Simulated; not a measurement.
# Simulated STM of W(211), part 2 of 3

Aim: Tersoff-Hamann images and vacuum spectra of W(211).

Plane-wave DFT, PBE, built-in PAW (the session's first sound run).

So far, work function, upper face (eV): step 2 (relaxing the slab) 4.31.

## 3. Images and spectra

This step: plane-wave DFT, PBE, built-in PAW; Tersoff-Hamann images.

In the Tersoff-Hamann model the current follows the density of the states between the Fermi level and the bias, at the tip's place. That density is a faint tail, so the mesh is dense, empty bands are added and converged tightly, and narrow windows give the spectrum.

Contents of input.yaml:

```yaml
crystal:
  lattice:
    - [2.73664028, 0.0, 0.0]
    - [0.0, 4.46891486, 0.0]
    - [0.0, 0.0, 24.7403875872]
  atoms:
    - { symbol: W, position: [0.0, 0.5, 0.3435677784] }
    - { symbol: W, position: [0.33333333, 0.0, 0.3957118523] }
    - { symbol: W, position: [0.6902747705, 0.5, 0.4451360357] }
    - { symbol: W, position: [0.0116109426, 0.0, 0.499952934] }
    - { symbol: W, position: [0.3413115536, 0.5, 0.5527174047] }
    - { symbol: W, position: [0.6835272342, 0.0, 0.6062821182] }
    - { symbol: W, position: [0.0501820085, 0.5, 0.6511320154] }
kpoints:
  mp_grid: { grid: [22, 14, 1] }
hamiltonian:
  xc: pbe
scf:
  occupations: { method: fermi_dirac, width: 0.05 }
  convergence: { dr2_threshold: 1.0e-09 }
  n_extra_bands: 17
efield:
  axis: 3
  dipole_correction: true
  ramp_position: 0.97
  ramp_width: 0.06
output:
  band_densities:
    - { e_range: [-0.05, 0] }
    - { e_range: [-0.4, 0] }
    - { e_range: [-1.2, 0] }
    - { e_range: [0, 0.05] }
    - { e_range: [0, 0.4] }
    - { e_range: [0, 1.2] }
    - { e_range: [-2.0, -1.8] }
    - { e_range: [-1.8, -1.6] }
    - { e_range: [-1.6, -1.4] }
    - { e_range: [-1.4, -1.2] }
    - { e_range: [-1.2, -1.0] }
    - { e_range: [-1.0, -0.8] }
    - { e_range: [-0.8, -0.6] }
    - { e_range: [-0.6, -0.4] }
    - { e_range: [-0.4, -0.2] }
    - { e_range: [-0.2, 0.0] }
    - { e_range: [0.0, 0.2] }
    - { e_range: [0.2, 0.4] }
    - { e_range: [0.4, 0.6] }
    - { e_range: [0.6, 0.8] }
    - { e_range: [0.8, 1.0] }
    - { e_range: [1.0, 1.2] }
    - { e_range: [1.2, 1.4] }
    - { e_range: [1.4, 1.6] }
    - { e_range: [1.6, 1.8] }
    - { e_range: [1.8, 2.0] }
  band_residual_tolerance: 0.0001
  dos: { projected: true, e_range: [-5, 4] }
  write_potential: true
  write_density: true
  volumetric_format: npy
```

On the command line:

```sh
> dft run input.yaml --threads 2 --pin off --max-ram 3072MiB --backend cpu --events-out ev --progress --plain --runs-dir out
```

Numbers of over 12 decimals in the logs are rounded to 6 here.

Log:

```text
[...]
Crystal: 7 atoms, lattice volume = 302.570 Å³
Basis set: ecut = 420 eV, 5949 PW (Γ)
Bands: 66, of which v1, the nominal top of the filled ones, is band 49 counted from 1 (48 counted from 0)
Symmetry: 2 space group operations
[...]
k-points: 96 of 308 (time reversal used)
[...]
SCF iter   1: F=—  HF=-72688.359111 eV  |F-HF|=—  |Δ(HF+E_count)|=         —  Δρ=6.95e-3  dr2=1.51e0  ethr=1.77e-3  p=-0.002 e·Å  D=-9.58e-4 V/Å  ΔV_dip=0.02 eV  dr2_dipole=2.50e-2  V_vac-E_F(+/−)=4.42/4.40 eV  ⟨swp⟩=8.2  Hψ=29078  notcnv=0  defer=179
[...]
SCF iter  11: F=-72688.304518 eV  HF=-72688.304518 eV  |F-HF|=2.91e-10  |Δ(HF+E_count)|=  3.20e-10  Δρ=1.78e-7  dr2=4.47e-10  ethr=1.02e-12  p=-0.003 e·Å  D=-1.78e-3 V/Å  ΔV_dip=0.04 eV  dr2_dipole=3.77e-11  V_vac-E_F(+/−)=4.29/4.24 eV  ⟨swp⟩=17.9  Hψ=24295  notcnv=0
SCF 1 converged in 11 iterations: F = -72688.304518 eV  dr2 = 4.47e-10
[...]
WARN: The output density's exchange-correlation potential varies sharply where the density is thin. Do not read a vacuum level from v_tot or v_xc, or from such a field of the output density. On a cell that repeats whose density bears no net charge and no dipole along the vacuum's axis use v_es (v_loc + v_h of the components); under efield.dipole_correction with no amplitude use v_es + v_field, which holds any externa [...]
SCF converged after 11 iterations
Free energy (F): -72688.304518 eV
[...]
Internal energy: -72688.261256 eV  (E = F + TS)
E sigma→0 (E₀):  -72688.282887 eV
Entropy (-TS):   -0.043262 eV (-6.180 meV/atom)
Fermi energy:    5.660716 eV
Dipole field:    D = -0.001782 V/Å  (p = -0.002980 e·Å, saw-weighted, corrected)
Work function:   Φ+ = 4.2877 eV   Φ− = 4.2436 eV
[...]
--- Band table (eV; the first three rows and the last of 96) ---
  k-point 0: bands = [... 45 lower, 4.3145, 4.5289, 4.7191, 4.9125, 5.2364, 5.9737, 6.7979, 6.9451, ... 13 higher]
  k-point 1: bands = [... 45 lower, 4.2784, 4.5593, 4.6680, 5.0005, 5.2963, 6.0077, 6.7898, 6.9302, ... 13 higher]
  k-point 2: bands = [... 45 lower, 4.2794, 4.4349, 4.8238, 5.1956, 5.4507, 6.1114, 6.6801, 6.9132, ... 13 higher]
  k-point 95: bands = [... 45 lower, 4.4377, 5.0303, 5.9510, 6.0771, 6.2409, 6.2523, 7.0981, 7.1306, ... 13 higher]
--- Band densities, each state counted as filled ---
  window                                       electrons  max residual (eV)  cut levels
  e_range: [-0.05, 0]                           0.220779             5.6e-6           0
  e_range: [-0.4, 0]                            1.714286             5.6e-6           0
  e_range: [-1.2, 0]                            5.902597             5.6e-6           0
  e_range: [0, 0.05]                            0.279221             6.8e-6           0
  e_range: [0, 0.4]                             2.610390             3.0e-5           0
  e_range: [0, 1.2]                             7.707792             3.9e-5           0
  e_range: [-2, -1.8]                           1.746753             3.6e-6           0
  e_range: [-1.8, -1.6]                         1.954545             3.7e-6           0
  e_range: [-1.6, -1.4]                         1.597403             3.7e-6           0
  e_range: [-1.4, -1.2]                         1.649351             3.5e-6           0
  e_range: [-1.2, -1]                           1.350649             3.6e-6           0
  e_range: [-1, -0.8]                           0.967532             3.7e-6           0
  e_range: [-0.8, -0.6]                         0.954545             3.7e-6           0
  e_range: [-0.6, -0.4]                         0.915584             3.7e-6           0
  e_range: [-0.4, -0.2]                         0.844156             3.8e-6           0
  e_range: [-0.2, 0]                            0.870130             5.6e-6           0
  e_range: [0, 0.2]                             1.311688             2.4e-5           0
  e_range: [0.2, 0.4]                           1.298701             3.0e-5           0
  e_range: [0.4, 0.6]                           1.194805             3.9e-5           0
  e_range: [0.6, 0.8]                           1.188312             3.5e-5           0
  e_range: [0.8, 1]                             1.058442             3.5e-5           0
  e_range: [1, 1.2]                             1.655844             3.5e-5           0
  e_range: [1.2, 1.4]                           1.668831             3.9e-5           0
  e_range: [1.4, 1.6]                           1.824675             3.5e-5           0
  e_range: [1.6, 1.8]                           1.863636             3.4e-5           0
  e_range: [1.8, 2]                             2.175325             3.5e-5           0
```

Elapsed: 4.4 min, on 2 threads of Arm Neoverse N1, shared host; peak memory 2 GiB.

This step gave:

- energy at zero smearing: -72688.2829 eV
- work function, upper face: 4.288 eV
- work function, lower face: 4.244 eV
- dipole along the normal: -0.002980 e·Å
- decay constant at -0.05 V: 1.101 Å⁻¹
- decay constant at -0.4 V: 1.110 Å⁻¹
- decay constant at -1.2 V: 1.140 Å⁻¹
- decay constant at +0.05 V: 1.220 Å⁻¹
- decay constant at +0.4 V: 1.054 Å⁻¹
- decay constant at +1.2 V: 1.037 Å⁻¹
- step between the vacuum levels: 0.04409 eV

Tip height over the top atom over a1 and a2. Constant current at the density 4.096e-06 e/Å^3, sample bias +0.05 V.

Ten even steps from '_' (3.52 Å) to '@' (4.21 Å), each cell a mean:
```
________....::::::::::::::::::......____
........::::::----------------::::......
::::::------==================------::::
==========++++++++++++++++++++++========
++++++++++**********************++++++++
********########################********
##########%%%%%%%%%%%%%%%%%%%%##########
%%%%%%%%%%%%%%%%@@@@@@@@@@%%%%%%%%%%%%%%
%%%%%%%%@@@@@@@@@@@@@@@@@@@@@@@@%%%%%%%%
%%%%@@@@@@@@@@@@@@@@@@@@@@@@@@@@@@@@@@%%
@@@@@@@@@@@@@@@@@@@@@@@@@@@@@@@@@@@@@@@@
%%@@@@@@@@@@@@@@@@@@@@@@@@@@@@@@@@@@@@%%
%%%%%%@@@@@@@@@@@@@@@@@@@@@@@@@@@@%%%%%%
%%%%%%%%%%%%@@@@@@@@@@@@@@@@%%%%%%%%%%%%
########%%%%%%%%%%%%%%%%%%%%%%%%########
******##############%%##############****
++++++************######************++++
========++++++++++++**++++++++++++======
----------======================--------
......::::::------------------::::::....
______......::::::------::::::::....____
________......::::::::::::::::....______
```
Columns: a1 from 0 to 0.95; rows upwards: a2 from 0 to 0.967.

Tip height over the top atom over a1 and a2. Constant current at the density 1.545e-04 e/Å^3, sample bias -0.05 V.

Ten even steps from '0' (1.54 Å) to '9' (2.80 Å), each cell a mean:
```
00000000000000000000
11111111111111111111
33333333333333333333
55555555555555554445
66666666666666666666
77777777777777777777
88888888888888888888
99999999999999888889
99999999999999999999
99999999999999999999
99999999999999999999
99999999999999999999
99999999999999999999
99999999999999999999
88888888888888888888
77777777777777777777
66666666666666666666
55555555555555555555
33344444444333333333
22222222222222211111
00000000000000000000
00000000000000000000
```
Columns: a1 from 0 to 0.95; rows upwards: a2 from 0 to 0.967.

Tip height over the top atom over a1 and a2. Constant current at the density 9.017e-04 e/Å^3, sample bias -0.4 V.

Values in Å, 12 rows by 16 columns, each cell a mean:
```
2.11 2.10 2.10 2.10 2.11 2.12 2.14 2.15 2.16 2.17 2.17 2.17 2.16 2.15 2.14 2.13
2.22 2.22 2.22 2.22 2.23 2.25 2.26 2.27 2.28 2.29 2.29 2.28 2.27 2.26 2.25 2.24
2.39 2.38 2.39 2.39 2.41 2.42 2.43 2.44 2.45 2.45 2.45 2.45 2.44 2.43 2.41 2.40
2.53 2.53 2.53 2.53 2.55 2.56 2.57 2.58 2.59 2.59 2.59 2.58 2.57 2.56 2.55 2.54
2.63 2.63 2.63 2.64 2.65 2.66 2.67 2.68 2.69 2.69 2.69 2.68 2.67 2.66 2.65 2.64
2.68 2.68 2.68 2.68 2.70 2.71 2.72 2.72 2.73 2.73 2.73 2.72 2.72 2.71 2.70 2.69
2.67 2.66 2.67 2.67 2.68 2.69 2.70 2.71 2.72 2.72 2.72 2.71 2.70 2.69 2.68 2.67
2.60 2.60 2.60 2.61 2.62 2.63 2.64 2.65 2.66 2.66 2.66 2.65 2.64 2.63 2.62 2.61
2.47 2.47 2.47 2.48 2.49 2.50 2.52 2.53 2.53 2.54 2.54 2.53 2.52 2.51 2.50 2.48
2.32 2.32 2.32 2.33 2.34 2.35 2.36 2.38 2.39 2.39 2.39 2.38 2.37 2.36 2.35 2.34
2.17 2.16 2.16 2.16 2.17 2.19 2.20 2.21 2.22 2.23 2.23 2.23 2.22 2.21 2.19 2.18
2.09 2.08 2.08 2.08 2.09 2.10 2.11 2.12 2.14 2.14 2.15 2.14 2.14 2.13 2.12 2.10
```
Columns: a1 from 0 to 0.95; rows upwards: a2 from 0 to 0.967.

Tip height over the top atom over a1 and a2. Constant current at the density 3.511e-05 e/Å^3, sample bias -0.4 V.

Ten even steps from '0' (3.84 Å) to '9' (4.11 Å), each cell a mean:
```
00000000000000000000
00000011111111111100
11111122222222222211
33333333333333333333
44444444445555444444
55555566666666666655
66677777777777777777
77777888888888888887
88888889999999999888
99999999999999999999
99999999999999999999
99999999999999999999
88888999999999999988
88888888888888888888
77777777777777777777
66666666666666666666
44444555555555555544
33333333334444333333
22222222222222222222
11111111111111111111
00000000000000000000
00000000000000000000
```
Columns: a1 from 0 to 0.95; rows upwards: a2 from 0 to 0.967.

Density over a1 and a2. Constant height 4 Å over the top atom, sample bias -1.2 V.

Ten even steps from '_' (5.79 × 1e-5 e/Å³) to '@' (9.62 × 1e-5 e/Å³), each cell a mean:
```
________________________________________
______________________......____________
........................................
::::::::::::::::::::::::::::::::::::::::
------------------------==--------------
================++++++++++++++++++======
++++++++++++**************************++
**********##############################
##########%%%%%%%%%%%%@@@@@@%%%%%%%%%%%%
%%%%%%%%%%%%%%@@@@@@@@@@@@@@@@@@@@@@%%%%
%%%%%%%%%%%%@@@@@@@@@@@@@@@@@@@@@@@@@@%%
%%%%%%%%%%%%%%@@@@@@@@@@@@@@@@@@@@@@%%%%
%%######%%%%%%%%%%%%@@@@@@@@@@@@%%%%%%%%
##################%%%%%%%%%%%%%%########
****++++**************######************
==========++++++++++++++++++++++++++++++
----------------==================------
::::::::::::::::::::----------::::::::::
....................::::::::::..........
________________..................______
________________________________________
________________________________________
```
Columns: a1 from 0 to 0.95; rows upwards: a2 from 0 to 0.967.

The local density of states 4 A over the top atom by energy, zero at the Fermi level; values in e/(Å³ eV):

```csv
energy (eV),mean over the cell,over W (atom 7)
-1.90,1.0e-5,1.2e-5
-1.70,1.4e-5,1.6e-5
-1.50,1.7e-5,2.2e-5
-1.30,2.0e-5,2.8e-5
-1.10,2.9e-5,3.8e-5
-0.90,3.1e-5,3.4e-5
-0.70,6.2e-5,6.9e-5
-0.50,8.2e-5,9.8e-5
-0.30,1.0e-4,1.2e-4
-0.10,7.3e-5,9.8e-5
-0.03,1.3e-4,1.9e-4
0.03,8.2e-5,1.2e-4
0.10,1.3e-4,1.9e-4
0.30,2.0e-4,2.7e-4
0.50,1.4e-4,2.1e-4
0.70,1.5e-4,2.4e-4
0.90,1.3e-4,1.9e-4
1.10,1.5e-4,2.2e-4
1.30,2.3e-4,3.4e-4
1.50,4.3e-4,6.0e-4
1.70,3.1e-4,4.4e-4
1.90,3.0e-4,4.1e-4
```

States from 0 to 0.4 eV. Planar mean of the window's density against height over the top atom:

```csv
height over the top atom (Å),planar mean of the window's density (e/Å³)
1.50,0.00967
1.75,0.00631
2.00,0.00396
2.25,0.00243
2.50,0.00147
2.75,8.9e-4
3.00,5.3e-4
3.25,3.2e-4
3.50,1.9e-4
3.75,1.1e-4
4.00,6.6e-5
4.25,3.9e-5
4.50,2.3e-5
4.75,1.3e-5
5.00,7.9e-6
5.25,4.6e-6
5.50,2.7e-6
5.75,1.6e-6
6.00,9.1e-7
6.25,5.3e-7
6.50,3.1e-7
6.75,1.8e-7
7.00,1.1e-7
```

Projected DOS per atom over height of the atomic layer and energy from the Fermi level. Layers: W W W W W W W from below.

Ten even steps from '0' (0.29 states/eV) to '9' (1.90 states/eV), each cell a mean:
```
5456555
5445655
7565647
8464647
7443345
4321233
5322234
5211125
4100013
4200024
5200034
9324248
9544459
7545457
7545456
5655565
7889898
2465742
0221220
1223221
1342432
2474643
```
Columns: height of the atomic layer (Å) from 8.5 to 16.1 (not evenly spaced); rows upwards: energy from the Fermi level (eV) from -4.97 to 2.73.

Band density in the ca plane at fractional y = 0.500, with atoms of W within 0.2 Å of it.

Ten steps, logarithmic in the rise over the least value, from '0' (0.00 × 1e-2 Å⁻³) to '9' (1.23 × 1e-2 Å⁻³), each cell a mean:
```
01234678988975467765334554348988887543100000
01234678888865677776434664346777876543100000
01234678777655787776534676544556776543110000
01234577765445677765544676654456776543110000
01234567775544567754456667655666777543110000
01234577887764356653457767546887887643110000
01234578889974246643356776457988887643110000
01234678888985357753335675458987887643110000
```
Columns run along c (16.0 Å, from fractional 0.21 to 0.85 of the cell), rows up along a (2.7 Å). Atoms in or near the plane, at fractional coordinates: W at (0.34, 0.00), W at (0.45, 0.69), W at (0.55, 0.34), W at (0.65, 0.05).

Band density in the ca plane at fractional y = 0.500, with atoms of W within 0.2 Å of it.

Ten steps, logarithmic in the rise over the least value, from '0' (0.000 Å⁻³) to '9' (0.069 Å⁻³), each cell a mean:
```
01234678889986567765334554347998987542100000
01234678889975677776434554346888987542100000
01234678887765676675445665545678887543100000
01234678876555666765445666655568887543100000
01234678886544556654456667656778887542100000
01234678988754345544457777557998887542100000
01234678999974345543346776558998886542100000
01234678889985456653335665458988876542100000
```
Columns run along c (16.0 Å, from fractional 0.21 to 0.85 of the cell), rows up along a (2.7 Å). Atoms in or near the plane, at fractional coordinates: W at (0.34, 0.00), W at (0.45, 0.69), W at (0.55, 0.34), W at (0.65, 0.05).

Band density in the ca plane at fractional y = 0.500, with atoms of W within 0.2 Å of it.

Ten steps, logarithmic in the rise over the least value, from '0' (0.00 Å⁻³) to '9' (0.24 Å⁻³), each cell a mean:
```
00123567889986667654334554346998886532100000
00123567889976676765334554335888886532100000
00124568887765666775435665434678876532100000
00124578886544566765445665444578876532100000
00124578887544456654346666555678876532100000
00124578988754345543346666667998876432100000
00124578989964345543345676568998876432100000
00123568888976456543334565457888876432100000
```
Columns run along c (16.0 Å, from fractional 0.21 to 0.85 of the cell), rows up along a (2.7 Å). Atoms in or near the plane, at fractional coordinates: W at (0.34, 0.00), W at (0.45, 0.69), W at (0.55, 0.34), W at (0.65, 0.05).

By hand: a state at energy E under a flat barrier decays with κ = 0.512 √(barrier in eV) Å⁻¹. For the window at +0.05 V the mean barrier is 4.29 − (+0.03) = 4.26 eV, so κ = 1.06 Å⁻¹ for states at the zone centre; the fit gives 1.22 Å⁻¹. It is larger, as for states with momentum along the surface, which decay faster.

Over the biases and setpoints the corrugation runs from 0.23 to 1.3 Å.

## 4. A changed input

A run with a changed input: it repeats the earlier run that gave the images with kpoints.mp_grid.grid from [22, 14, 1] to [6, 4, 1]; its output block differs too.

input.yaml, the sections that differ from step 3:

```yaml
kpoints:
  mp_grid: { grid: [6, 4, 1] }
output:
  band_densities: [{ e_range: [-0.4, 0] }, { e_range: [0, 0.4] }]
  write_potential: true
  write_density: true
  volumetric_format: npy
# crystal, hamiltonian, scf, efield: as in step 3
```

Log:

```text
[...]
Crystal: 7 atoms, lattice volume = 302.570 Å³
Basis set: ecut = 420 eV, 5949 PW (Γ)
Bands: 66, of which v1, the nominal top of the filled ones, is band 49 counted from 1 (48 counted from 0)
Symmetry: 2 space group operations
[...]
k-points: 12 of 24 (time reversal used)
[...]
SCF iter   1: F=—  HF=-72688.344631 eV  |F-HF|=—  |Δ(HF+E_count)|=         —  Δρ=6.57e-3  dr2=1.29e0  ethr=1.77e-3  p=-0.002 e·Å  D=-9.58e-4 V/Å  ΔV_dip=0.02 eV  dr2_dipole=6.00e-2  V_vac-E_F(+/−)=4.46/4.44 eV  ⟨swp⟩=8.2  Hψ=3652  notcnv=0  defer=23
[...]
SCF iter  11: F=-72688.299627 eV  HF=-72688.299627 eV  |F-HF|=2.91e-11  |Δ(HF+E_count)|=  6.84e-10  Δρ=1.47e-7  dr2=2.11e-10  ethr=1.02e-12  p=-0.003 e·Å  D=-2.01e-3 V/Å  ΔV_dip=0.05 eV  dr2_dipole=1.02e-11  V_vac-E_F(+/−)=4.34/4.29 eV  ⟨swp⟩=2.8  Hψ=1357  notcnv=0
SCF 1 converged in 11 iterations: F = -72688.299627 eV  dr2 = 2.11e-10
[...]
SCF converged after 11 iterations
Free energy (F): -72688.299627 eV
[...]
Internal energy: -72688.253701 eV  (E = F + TS)
E sigma→0 (E₀):  -72688.276664 eV
Entropy (-TS):   -0.045926 eV (-6.561 meV/atom)
Fermi energy:    5.615132 eV
Dipole field:    D = -0.002010 V/Å  (p = -0.003360 e·Å, saw-weighted, corrected)
Work function:   Φ+ = 4.3418 eV   Φ− = 4.2920 eV
[...]
--- Band table (eV; the first three rows and the last of 12) ---
  k-point 0: bands = [... 45 lower, 4.3236, 4.5112, 4.7121, 4.9007, 5.2360, 5.9758, 6.7958, 6.9353, ... 13 higher]
  k-point 1: bands = [... 45 lower, 4.3691, 4.3853, 5.2331, 5.4738, 5.7854, 6.3814, 6.4662, 6.7705, ... 13 higher]
  k-point 2: bands = [... 45 lower, 4.2973, 4.5717, 4.8820, 5.6563, 6.5765, 7.0879, 7.1069, 7.2008, ... 13 higher]
  k-point 11: bands = [... 45 lower, 4.4234, 5.0179, 5.9501, 6.0671, 6.2275, 6.2336, 7.0994, 7.1205, ... 13 higher]
--- Band densities, each state counted as filled ---
  window                                       electrons  max residual (eV)  cut levels
  e_range: [-0.4, 0]                            2.083333             3.5e-6           0
  e_range: [0, 0.4]                             2.500000             8.6e-5           0
```

Elapsed: 26 s, on 2 threads; peak memory 0.69 GiB.

| quantity | this run | earlier run | difference |
| --- | --- | --- | --- |
| work function, upper face (eV) | 4.342 | 4.288 | 0.054 |
| work function, lower face (eV) | 4.292 | 4.244 | 0.048 |
| dipole along the normal (e·Å) | -0.003360 | -0.002980 | -3.8e-4 |
| decay constant at -0.4 V (Å⁻¹) | 1.124 | 1.110 | 0.014 |
| corrugation at -0.4 V, setpoint from 2.5 Å (Å) | 0.8847 | 0.6714 | 0.21 |
| decay constant at +0.4 V (Å⁻¹) | 1.056 | 1.054 | 0.0025 |

What moves beyond 0.01 in its unit (for the dipole 0.5 % and 5e-5 e·Å, for corrugations under 0.1 Å a tenth of their size): corrugation at -0.4 V, setpoint from 2.5 Å (+0.213 Å), dipole along the normal (-0.00038 e·Å), work function, upper face (+0.0541 eV), work function, lower face (+0.0484 eV) and decay constant at -0.4 V (+0.0145 Å⁻¹).

The change shows in the results, which are not taken further.

[end of part 2 of 3]

[Logs are printed without paths, hosts, clocks, repeated set-up lines and the standing remarks that a program may print on its own settings, such as how far it seeks lower states.]

[Hosts, paths, dates, database ids (printed as entryN), source tags and the programs' standing remarks are cut or masked in the printed files.]
